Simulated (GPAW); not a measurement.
Consider AlN (wurtzite (AlN)1-x(ScN)x, x = 0, P6_3mc).

```xyz
16
Lattice="6.2240 0.0000 0.0000 0.0000 5.3901 0.0000 0.0000 0.0000 4.9820" Properties=species:S:1:pos:R:3 pbc="T T T"
Al    0.0000    5.3900    0.0049
N     0.0000    1.7958    0.5922
Al    0.0000    1.7967    2.4957
N     0.0000    0.0002    3.0838
Al    1.5560    2.6949    0.0048
N     1.5561    4.4909    0.5923
Al    1.5560    4.4918    2.4957
N     1.5561    2.6952    3.0838
Al    3.1120    5.3900    0.0048
N     3.1120    1.7958    0.5923
Al    3.1120    1.7967    2.4956
N     3.1120    0.0002    3.0838
Al    4.6680    2.6949    0.0048
N     4.6679    4.4909    0.5923
Al    4.6680    4.4918    2.4957
N     4.6679    2.6952    3.0838
```

Absorber: atom 2, with 3 Al at 1.89 Å and 1 Al at 1.90 Å (tetrahedral). Method: GPAW, PBE, excited-electron core hole (neutral cell), 16-atom cell with 5.0 Å between holes, 4×4×4 k points, dipole transitions, Gaussian full width 0.9 eV up to 4 eV, rising linearly to 3.5 eV at 25 eV.

Q: Where do the maxima of the N K edge fall?

Main maxima up to 23 eV above the zero (height): 2.4 eV (1.92), 5.0 eV (2.27), 7.3 eV (2.10), 11.2 eV (0.69) and 21.1 eV (1.18). A K edge sees empty p states on the absorber. The total-energy difference is 407.25 eV. One term is added: -7.82 eV, since the hole is spin-paired here and a spin-polarised one costs that much less in the free atom (computed apart). The photon energy is then 399.43 eV. The functional leaves an error of a few eV in such absolute values.

The N K spectrum (energy from the bottom of the conduction band, which holds the excited electron; intensity scaled to a mean of 1 over the first 20 eV; polarised curves are means over the symmetry-equivalent atoms):

```tsv
E (eV)	isotropic	ε ⊥ c	ε ∥ c
-2.00	0.00	0.00	0.00
-1.25	0.00	0.00	0.00
-0.50	0.00	0.00	0.00
0.25	0.02	0.02	0.01
1.00	0.21	0.20	0.22
1.75	1.23	1.17	1.36
2.50	1.91	1.87	1.99
3.25	1.48	1.41	1.62
4.00	1.40	1.56	1.07
4.75	2.14	2.42	1.58
5.50	2.01	2.03	1.98
6.25	1.53	1.46	1.66
7.00	1.99	1.74	2.48
7.75	1.85	1.67	2.21
8.50	1.11	1.11	1.12
9.25	0.68	0.81	0.42
10.00	0.59	0.72	0.31
10.75	0.67	0.77	0.47
11.50	0.68	0.68	0.67
12.25	0.55	0.50	0.66
13.00	0.41	0.36	0.51
13.75	0.39	0.36	0.46
14.50	0.46	0.45	0.48
15.25	0.50	0.50	0.50
16.00	0.52	0.50	0.55
16.75	0.60	0.56	0.68
17.50	0.76	0.73	0.84
18.25	0.93	0.93	0.94
19.00	1.05	1.09	0.98
19.75	1.12	1.18	1.00
20.50	1.16	1.24	1.01
21.25	1.18	1.25	1.03
22.00	1.14	1.18	1.05
22.75	1.04	1.03	1.04
23.50	0.90	0.85	0.99
```

The holes are only 5.0 Å apart, so the shape is probably not converged with cell size; no larger cell was run here. The mesh is coarse (0.32 Å⁻¹ between points), so small maxima may be mesh ripples.

Measured cost of the runs behind these results (GPAW, PBE, AlN, 16 atoms, cutoff 500 eV), all on 4 MPI ranks of AMD EPYC 9B45 (Zen 5), shared host:

| run | k-mesh | spectrum's k-mesh | empty bands | core hole | wall time |
| --- | --- | --- | --- | --- | --- |
| SCF | 4×5×5 | – | – | – | 20 s |
| core-level spectrum | 3×3×3 | 4×4×4 | 87 | XCH | 40 s |

[Banner, clock and machine lines of the logs are left out without a mark of their own.]

[Logs are printed without paths, hosts, clocks, repeated set-up lines and the standing remarks that a program may print on its own settings, such as how far it seeks lower states.]

[Hosts, paths, dates, database ids (printed as entryN), source tags and the programs' standing remarks are cut or masked in the printed files.]

[Lists of maxima count a maximum above −3 eV only where it reaches 4 % of the highest in the window and stands out from its surroundings by 2 % of it (1.5 % where it reaches 55 %); shoulders and weaker maxima are passed over, and of the rest the first, up to two pre-edge ones and the few strongest are named.]
